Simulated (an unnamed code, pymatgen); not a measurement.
# Powder indexing, worked

The list is the powder pattern of one crystalline phase, taken with Cu Kα (mean) X-rays, λ = 1.54184 Å. Its formula is Zn3Pb. Its calculated density is 8.44 g/cm³.

The pattern is calculated, not measured: kinematic powder X-ray diffraction, neutral independent atoms without anomalous dispersion, Lorentz-polarisation factor of an unpolarised beam without monochromator (pymatgen; no thermal factor). Listed are lines of intensity 2 or more between 0° and 85°.

2θ in degrees (relative intensity): 26.442 (42), 26.875 (25), 31.130 (27), 38.058 (100), 41.584 (15), 43.484 (17), 47.205 (6.3), 47.469 (3.2), 51.862 (8.7), 52.600 (6.1), 54.440 (11), 55.391 (17), 61.735 (9.4), 62.395 (16), 64.915 (2.9), 66.325 (2.6), 69.184 (11), 69.726 (3.1), 72.930 (15), 75.679 (8.0), 75.880 (4.1), 76.202 (13), 81.400 (3.1)

**Task.** Index the lines, give the cell and say what the absences tell of the space group.

The lines index on hexagonal axes, where 1/d² = 4(h² + hk + k²)/(3a²) + l²/c². Least squares over the listed lines gives 4/(3a²) = 0.030288 and 1/c² = 0.057721 Å⁻².

| 2θ (°) | 1/d² obs | hkl | 1/d² calc |
| --- | --- | --- | --- |
| 26.442 | 0.08801 | 101 | 0.08801 |
| 26.875 | 0.09086 | 110 | 0.09087 |
| 31.130 | 0.12115 | 200 | 0.12115 |
| 38.058 | 0.17887 | 201 | 0.17887 |
| 41.584 | 0.21202 | 210 | 0.21202 |
| 43.484 | 0.23088 | 002 | 0.23089 |
| 47.205 | 0.26974 | 211 | 0.26974 |
| 47.469 | 0.27259 | 300 | 0.27260 |
| 51.862 | 0.32175 | 112 | 0.32175 |
| 52.600 | 0.33032 | 301 | 0.33032 |
| 54.440 | 0.35204 | 202 | 0.35204 |
| 55.391 | 0.36346 | 220 | 0.36346 |
| 61.735 | 0.44290 | 212 | 0.44290 |
| 62.395 | 0.45146 | 311 | 0.45147 |
| 64.915 | 0.48462 | 400 | 0.48461 |
| 66.325 | 0.50348 | 302 | 0.50348 |
| 69.184 | 0.54233 | 401 | 0.54234 |
| 69.726 | 0.54978 | 103 | 0.54978 |

(The table shows the first 18 lines; the rest index alike.) Cell: a = 6.6349 Å, c = 4.1623 Å; volume 158.7 Å³.

In the true structure no condition holds for general hkl: the lattice is primitive. Further conditions: hhl: l=2n (conditions on zones mark glide planes, those on rows screw axes). Absences alone leave P31c, P-31c, P6_3mc, P-62c and P6_3/mmc; intensities must choose among them.

Z = ρV/(1.6605 M) = 8.44 × 158.7/(1.6605 × 403.43) = 2.00, so Z = 2.

The pattern was computed from this structure, Zn3Pb, P6_3/mmc (no. 194):

| site | atom | x | y | z |
| --- | --- | --- | --- | --- |
| 2d | Pb | 1/3 | 2/3 | 3/4 |
| 6h | Zn | 0.1379 | 0.2758 | 1/4 |

A made-up structure: cell and coordinates come from a r2SCAN relaxation of a made-up starting structure.

Measured cost of the runs behind these results (Zn3Pb), all on 4 threads of AMD EPYC 7R13 (Zen 3), shared host:

| program | run | level | atoms | k-mesh | cutoff | wall time |
| --- | --- | --- | --- | --- | --- | --- |
| pymatgen | X-ray powder pattern | – | – | – | – | 1.4 s |
| unnamed code | cell relaxation | r2SCAN | 8 | 5×5×6 | 500 eV | 61 s |

[A formula made up here can match a known compound.]
